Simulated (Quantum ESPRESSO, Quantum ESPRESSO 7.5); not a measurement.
## 2H-VS2, 1 layer: k-mesh convergence

Which setting serves for 2H-VS2, 1 layer? The runs below step through one kind of setting.

Program: Quantum ESPRESSO 7.5. Level of theory: plane-wave DFT, PBE, SPMS norm-conserving pseudopotentials. Results are calculated unless marked as measured.

**1. Set-up**

The cell holds 3 atoms: 2 S and 1 V. Its edges and angles: a = 3.170 Å, b = 3.170 Å, c = 20.248 Å, α = 90.0°, β = 90.0°, γ = 120.0°. It derives from VS2. Vacuum lies along c.

**2. Self-consistent run: 23×23×1 points**

The first run is the reference of the series.

Input file c0.in:

```
&control
  prefix = 'c0'
  outdir = './out'
  pseudo_dir = './pseudo'
  calculation = 'scf'
  tprnfor = .true.
/
&system
  ibrav = 0
  nat = 3
  ntyp = 2
  ecutwfc = 60
  ecutrho = 240
  occupations = 'smearing'
  smearing = 'fd'
  degauss = 0.004
  assume_isolated = 'esm'
  esm_bc = 'bc1'
  nspin = 2
  starting_magnetization(2) = 0.17
/
&electrons
  conv_thr = 1e-07
  mixing_beta = 0.4
  electron_maxstep = 120
  mixing_mode = 'local-TF'
/
ATOMIC_SPECIES
  S   32.0600  16_S_6_1.8_1.9_pbe_n_v1.0.upf
  V   50.9415  23_V_13_1.6_1.9_pbe_n_v1.0.upf
CELL_PARAMETERS angstrom
  3.17000000000000 0.00000000000000 0.00000000000000
  -1.58500000000000 2.74530052999667 0.00000000000000
  0.00000000000000 0.00000000000000 20.24849236826357
ATOMIC_POSITIONS crystal
  S   0.333333333333 0.666666666667 -0.080215660237
  V   0.000000000000 0.000000000000 0.000000000000
  S   0.333333333333 0.666666666667 0.080215660237
K_POINTS automatic
  23 23 1 0 0 0
```

Started as:

```
OMP_NUM_THREADS=1 mpirun -n 4 pw.x -nk 4 -in c0.in > c0.out
```

The log of the run:

```text
Program PWSCF v.7.5 starts
[citation notice left out]

     Parallel version (MPI & OpenMP), running on       4 processor cores
     Number of MPI processes:                 4
     Threads/MPI process:                     1

     MPI processes distributed on     1 nodes
[...]
Current dimensions of program PWSCF are:
     Max number of different atomic species (ntypx) = 10
     Max number of k-points (npk) =  40000
     Max angular momentum in pseudopotentials (lmaxx) =  4
     Message from routine setup:
     using ibrav=0 with symmetry is DISCOURAGED, use correct ibrav instead

     K-points division:     npool     =       4
     Subspace diagonalization in iterative solution of the eigenvalue problem:
     a serial algorithm will be used

     G-vector sticks info
     --------------------
     sticks:   dense  smooth     PW     G-vecs:    dense   smooth      PW
     Sum         595     595    169                74655    74655   11875

     Using Slab Decomposition

     bravais-lattice index     =            0
     lattice parameter (alat)  =       5.9904  a.u.
     unit-cell volume          =    1189.1550 (a.u.)^3
     number of atoms/cell      =            3
     number of atomic types    =            2
     number of electrons       =        25.00
     number of Kohn-Sham states=           17
     kinetic-energy cutoff     =      60.0000  Ry
     charge density cutoff     =     240.0000  Ry
     scf convergence threshold =      1.0E-07
     mixing beta               =       0.4000
     number of iterations used =            8  local-TF  mixing
     Exchange-correlation= PBE
                           (   1   4   3   4   0   0   0)

     Effective Screening Medium Method
     =================================
     Boundary Conditions: Vacuum-Slab-Vacuum
     total charge in unit cell        =   0.0000
     grid points for fit at edges     =        4

     celldm(1)=   5.990432  celldm(2)=   0.000000  celldm(3)=   0.000000
     celldm(4)=   0.000000  celldm(5)=   0.000000  celldm(6)=   0.000000

     crystal axes: (cart. coord. in units of alat)
               a(1) = (   1.000000   0.000000   0.000000 )
               a(2) = (  -0.500000   0.866025   0.000000 )
               a(3) = (   0.000000   0.000000   6.387537 )

     reciprocal axes: (cart. coord. in units 2 pi/alat)
               b(1) = (  1.000000  0.577350 -0.000000 )
               b(2) = (  0.000000  1.154701  0.000000 )
               b(3) = (  0.000000 -0.000000  0.156555 )

     PseudoPot. # 1 for S  read from file:
     ./pseudo/16_S_6_1.8_1.9_pbe_n_v1.0.upf
     Pseudo is Norm-conserving + core correction, Zval =  6.0
     Generated using ONCVPSP code by D. R. Hamann
     Using radial grid of 1148 points,  6 beta functions with:
                l(1) =   0
                l(2) =   0
                l(3) =   1
                l(4) =   1
                l(5) =   2
                l(6) =   2

     PseudoPot. # 2 for V  read from file:
     ./pseudo/23_V_13_1.6_1.9_pbe_n_v1.0.upf
     Pseudo is Norm-conserving + core correction, Zval = 13.0
     Generated using ONCVPSP code by D. R. Hamann
     Using radial grid of 1534 points,  6 beta functions with:
                l(1) =   0
                l(2) =   0
                l(3) =   1
                l(4) =   1
                l(5) =   2
                l(6) =   2

     atomic species   valence    mass     pseudopotential
     S                 6.00    32.06000     S ( 1.00)
     V                13.00    50.94150     V ( 1.00)

     Starting magnetic structure
     atomic species   magnetization
     S               0.000
     V               0.170

     12 Sym. Ops. (no inversion) found

   Cartesian axes

     site n.     atom                  positions (alat units)
         1        S      tau(   1) = (  -0.0000000   0.5773503  -0.5123805  )
         2        V      tau(   2) = (   0.0000000   0.0000000   0.0000000  )
         3        S      tau(   3) = (  -0.0000000   0.5773503   0.5123805  )

     number of k points=    56  Fermi-Dirac smearing, width (Ry)=  0.0040
                       cart. coord. in units 2pi/alat
        k(    1) = (   0.0000000   0.0000000   0.0000000), wk =   0.0018904
        k(    2) = (   0.0000000   0.0502044   0.0000000), wk =   0.0113422
        k(    3) = (   0.0000000   0.1004087   0.0000000), wk =   0.0113422
        k(    4) = (   0.0000000   0.1506131   0.0000000), wk =   0.0113422
        k(    5) = (   0.0000000   0.2008175   0.0000000), wk =   0.0113422
        k(    6) = (   0.0000000   0.2510219   0.0000000), wk =   0.0113422
        k(    7) = (   0.0000000   0.3012262   0.0000000), wk =   0.0113422
        k(    8) = (   0.0000000   0.3514306   0.0000000), wk =   0.0113422
        k(    9) = (   0.0000000   0.4016350   0.0000000), wk =   0.0113422
        k(   10) = (   0.0000000   0.4518393   0.0000000), wk =   0.0113422
[...]
k(   56) = (   0.3043478   0.5773503   0.0000000), wk =   0.0113422

     Dense  grid:    74655 G-vectors     FFT dimensions: (  30,  30, 192)

     Estimated max dynamical RAM per process >     187.02 MB

     Estimated total dynamical RAM >     638.73 MB
     Generating pointlists ...
     new r_m :   0.3184 (alat units)  1.9075 (a.u.) for type    1
     new r_m :   0.3184 (alat units)  1.9075 (a.u.) for type    2

     Initial potential from superposition of free atoms

     starting charge      24.9989, renormalised to      25.0000

     negative rho (up, down):  6.518E-06 4.869E-06
     Starting wfcs are   18 randomized atomic wfcs

     total cpu time spent up to now is        2.8 secs

     per-process dynamical memory:   132.0 Mb

     Self-consistent Calculation

     iteration #  1     ecut=    60.00 Ry     beta= 0.40
     Davidson diagonalization with overlap
     ethr =  1.00E-02,  avg # of iterations =  2.0

     Threshold (ethr) on eigenvalues was too large:
     Diagonalizing with lowered threshold

     Davidson diagonalization with overlap
     ethr =  4.86E-04,  avg # of iterations =  7.3

     total cpu time spent up to now is       19.7 secs

     total energy              =    -190.55842758 Ry
     estimated scf accuracy    <       0.11107546 Ry

     total magnetization       =     1.00 Bohr mag/cell
     absolute magnetization    =     1.62 Bohr mag/cell

     iteration #  2     ecut=    60.00 Ry     beta= 0.40
[...]
total energy              =    -190.56366898 Ry
     estimated scf accuracy    <       0.05340232 Ry

[...]
total energy              =    -190.56780708 Ry
     estimated scf accuracy    <       0.00426395 Ry

     total magnetization       =     0.99 Bohr mag/cell
     absolute magnetization    =     1.41 Bohr mag/cell

     iteration #  6     ecut=    60.00 Ry     beta= 0.40
[...]
total energy              =    -190.56785904 Ry
     estimated scf accuracy    <       0.00243671 Ry

     total magnetization       =     0.99 Bohr mag/cell
     absolute magnetization    =     1.41 Bohr mag/cell

     iteration #  7     ecut=    60.00 Ry     beta= 0.40
[...]
total energy              =    -190.56903248 Ry
     estimated scf accuracy    <       0.00631421 Ry

     total magnetization       =     0.99 Bohr mag/cell
     absolute magnetization    =     1.43 Bohr mag/cell

     iteration #  8     ecut=    60.00 Ry     beta= 0.40
[...]
total energy              =    -190.56863463 Ry
     estimated scf accuracy    <       0.00403117 Ry

     total magnetization       =     0.99 Bohr mag/cell
     absolute magnetization    =     1.41 Bohr mag/cell

     iteration #  9     ecut=    60.00 Ry     beta= 0.40
[...]
total energy              =    -190.56728775 Ry
     estimated scf accuracy    <       0.00318510 Ry

     total magnetization       =     0.99 Bohr mag/cell
     absolute magnetization    =     1.41 Bohr mag/cell

     iteration # 10     ecut=    60.00 Ry     beta= 0.40
[...]
total energy              =    -190.56811031 Ry
     estimated scf accuracy    <       0.00050728 Ry

     total magnetization       =     0.99 Bohr mag/cell
     absolute magnetization    =     1.41 Bohr mag/cell

     iteration # 11     ecut=    60.00 Ry     beta= 0.40
[...]
negative rho (up, down):  4.464E-04 4.724E-04

[...]
total energy              =    -190.56808694 Ry
     estimated scf accuracy    <       0.00036337 Ry

     total magnetization       =     0.99 Bohr mag/cell
     absolute magnetization    =     1.41 Bohr mag/cell

     iteration # 12     ecut=    60.00 Ry     beta= 0.40
[...]
negative rho (up, down):  5.946E-04 6.399E-04

[...]
total energy              =    -190.56791652 Ry
     estimated scf accuracy    <       0.00180322 Ry

     total magnetization       =     0.99 Bohr mag/cell
     absolute magnetization    =     1.41 Bohr mag/cell

     iteration # 13     ecut=    60.00 Ry     beta= 0.40
[...]
negative rho (up, down):  2.004E-04 2.170E-04

[...]
total energy              =    -190.56733550 Ry
     estimated scf accuracy    <       0.00060591 Ry

     total magnetization       =     0.99 Bohr mag/cell
     absolute magnetization    =     1.40 Bohr mag/cell

     iteration # 14     ecut=    60.00 Ry     beta= 0.40
[...]
negative rho (up, down):  2.489E-04 2.540E-04

[...]
total energy              =    -190.56744256 Ry
     estimated scf accuracy    <       0.00150553 Ry

     total magnetization       =     0.99 Bohr mag/cell
     absolute magnetization    =     1.40 Bohr mag/cell

     iteration # 15     ecut=    60.00 Ry     beta= 0.40
[...]
negative rho (up, down):  2.343E-04 2.430E-04

[...]
total energy              =    -190.56733567 Ry
     estimated scf accuracy    <       0.00031024 Ry

     total magnetization       =     0.99 Bohr mag/cell
     absolute magnetization    =     1.40 Bohr mag/cell

     iteration # 16     ecut=    60.00 Ry     beta= 0.40
[...]
negative rho (up, down):  1.315E-04 1.357E-04

[...]
total energy              =    -190.56748602 Ry
     estimated scf accuracy    <       0.00003806 Ry

     total magnetization       =     0.99 Bohr mag/cell
     absolute magnetization    =     1.40 Bohr mag/cell

     iteration # 17     ecut=    60.00 Ry     beta= 0.40
[...]
negative rho (up, down):  7.039E-05 7.239E-05

[...]
total energy              =    -190.56746654 Ry
     estimated scf accuracy    <       0.00002860 Ry

     total magnetization       =     0.99 Bohr mag/cell
     absolute magnetization    =     1.40 Bohr mag/cell

     iteration # 18     ecut=    60.00 Ry     beta= 0.40
[...]
negative rho (up, down):  2.627E-05 2.775E-05

[...]
total energy              =    -190.56744622 Ry
     estimated scf accuracy    <       0.00000277 Ry

     total magnetization       =     0.99 Bohr mag/cell
     absolute magnetization    =     1.39 Bohr mag/cell

     iteration # 19     ecut=    60.00 Ry     beta= 0.40
[...]
negative rho (up, down):  2.198E-07 7.433E-07

[...]
total energy              =    -190.56743339 Ry
     estimated scf accuracy    <       0.00000875 Ry

     total magnetization       =     0.99 Bohr mag/cell
     absolute magnetization    =     1.39 Bohr mag/cell

     iteration # 20     ecut=    60.00 Ry     beta= 0.40
[...]
negative rho (up, down):  6.269E-06 6.342E-06

[...]
total energy              =    -190.56742688 Ry
     estimated scf accuracy    <       0.00000058 Ry

     total magnetization       =     0.99 Bohr mag/cell
     absolute magnetization    =     1.39 Bohr mag/cell

     iteration # 21     ecut=    60.00 Ry     beta= 0.40
[...]
negative rho (up, down):  2.893E-06 2.947E-06

[...]
total energy              =    -190.56742837 Ry
     estimated scf accuracy    <       0.00000016 Ry

     total magnetization       =     0.99 Bohr mag/cell
     absolute magnetization    =     1.39 Bohr mag/cell

     iteration # 22     ecut=    60.00 Ry     beta= 0.40
[...]
Magnetic moment per site  (integrated on atomic sphere of radius R)
     atom   1 (R=0.318)  charge=  4.1577  magn= -0.0771
     atom   2 (R=0.318)  charge= 10.7987  magn=  0.9484
     atom   3 (R=0.318)  charge=  4.1577  magn= -0.0771

[...]
End of self-consistent calculation

     Number of k-points >= 100: set verbosity='high' to print the bands.

     the Fermi energy is    -5.8878 ev

!    total energy              =    -190.56743016 Ry
     estimated scf accuracy    <       0.00000006 Ry
     smearing contrib. (-TS)   =      -0.00013424 Ry
     internal energy E=F+TS    =    -190.56729592 Ry

     The total energy is F=E-TS. E is the sum of the following terms:
     one-electron contribution =     608.86595443 Ry
     hartree contribution      =    -308.57602491 Ry
     xc contribution           =     -34.85635462 Ry
     ewald contribution        =    -456.00087083 Ry

     total magnetization       =     0.99 Bohr mag/cell
     absolute magnetization    =     1.39 Bohr mag/cell

     convergence has been achieved in  22 iterations

     Forces acting on atoms (cartesian axes, Ry/au):

     atom    1 type  1   force =    -0.00000000   -0.00000000    0.07040957
     atom    2 type  2   force =     0.00000000    0.00000000    0.00000000
     atom    3 type  1   force =     0.00000000    0.00000000   -0.07040957

     Total force =     0.099574     Total SCF correction =     0.000685

[...]
=------------------------------------------------------------------------------=
   JOB DONE.
=------------------------------------------------------------------------------=
[...]
```

Run time: 3.4 min. Hardware: 4 MPI ranks of Arm Neoverse V1, shared host; peak memory 0.76 GiB; 13 min of CPU time.

Read from the output:

| Property | Result |
| --- | --- |
| free energy | -2592.8020 eV |
| energy at zero smearing | -2592.8011 eV |
| Fermi energy | -5.888 eV |
| magnetization | 0.99 μB |
| absolute magnetization | 1.39 μB |
| site moments | -0.0771, 0.9484, -0.0771 μB |
| vacuum line at the lower end of the cell, over the Fermi level | 5.888 eV |
| vacuum line at the upper end of the cell, over the Fermi level | 5.888 eV |

Electrostatic potential energy of an electron; zero at the Fermi level. The potential energy, planar mean by z:

```
z (Å)  potential energy, planar mean (eV)
-10.0                                5.89
 -9.5                                5.89
 -9.0                                5.89
 -8.5                                5.89
 -8.0                                5.89
 -7.5                                5.89
 -7.0                                5.89
 -6.5                                5.89
 -6.0                                5.89
 -5.5                                5.89
 -5.0                                5.89
 -4.5                                5.88
 -4.0                                5.86
 -3.5                                5.75
 -3.0                                5.23
 -2.5                                2.66
 -2.0                               -7.32
 -1.5                               -14.1
 -1.0                               -4.14
 -0.5                               -7.55
  0.0                               -17.1
  0.5                               -7.55
  1.0                               -4.14
  1.5                               -14.1
  2.0                               -7.32
  2.5                                2.66
  3.0                                5.23
  3.5                                5.75
  4.0                                5.86
  4.5                                5.88
  5.0                                5.89
  5.5                                5.89
  6.0                                5.89
  6.5                                5.89
  7.0                                5.89
  7.5                                5.89
  8.0                                5.89
  8.5                                5.89
  9.0                                5.89
  9.5                                5.89
 10.0                                5.89
```

The program's own clock; routines nest. Time by routine:

| routine | wall time (s) | calls |
| --- | --- | --- |
| PWSCF | 201.3 | 1 |
| electrons | 197.7 | 1 |
| c_bands | 166.6 | 23 |
| cegterg | 146.9 | 644 |
| h_psi | 125.9 | 3733 |
| fftw | 114.3 | 81892 |
| vloc_psi | 108 | 3733 |
| sum_band | 19.41 | 23 |
| calbec | 9.01 | 3845 |
| add_vuspsi | 8.88 | 3733 |
| h_psi:calbec | 8.61 | 3733 |
| mix_rho | 8.3 | 23 |
| ffts | 4.94 | 2151 |
| init_us_2 | 3.74 | 1344 |

The vacuum levels are read from the outermost 0.7 Å of the cell on either side.

The run needed 22 iterations to bring the estimated error under 1e-07 Ry; the largest force on any atom, held or free, is 1.81 eV/Å, so this geometry is far from relaxed and its levels are not those of the real material. The cell keeps a moment of 1.0 μB.

Inside the slab this potential holds the local part of the pseudopotentials, which can be repulsive at the nuclei; only its value in the vacuum has a meaning of its own.

(Continued in part 2 of 3.)

[Logs are printed without paths, hosts, clocks, repeated set-up lines and the standing remarks that a program may print on its own settings, such as how far it seeks lower states.]

[Hosts, paths, dates, database ids (printed as entryN), source tags and the programs' standing remarks are cut or masked in the printed files.]

[Maps of the electrostatic potential energy from the unnamed code leave out the sawtooth potential of an applied field or a dipole correction, so their vacuum need not be flat; planar profiles and work functions include it.]
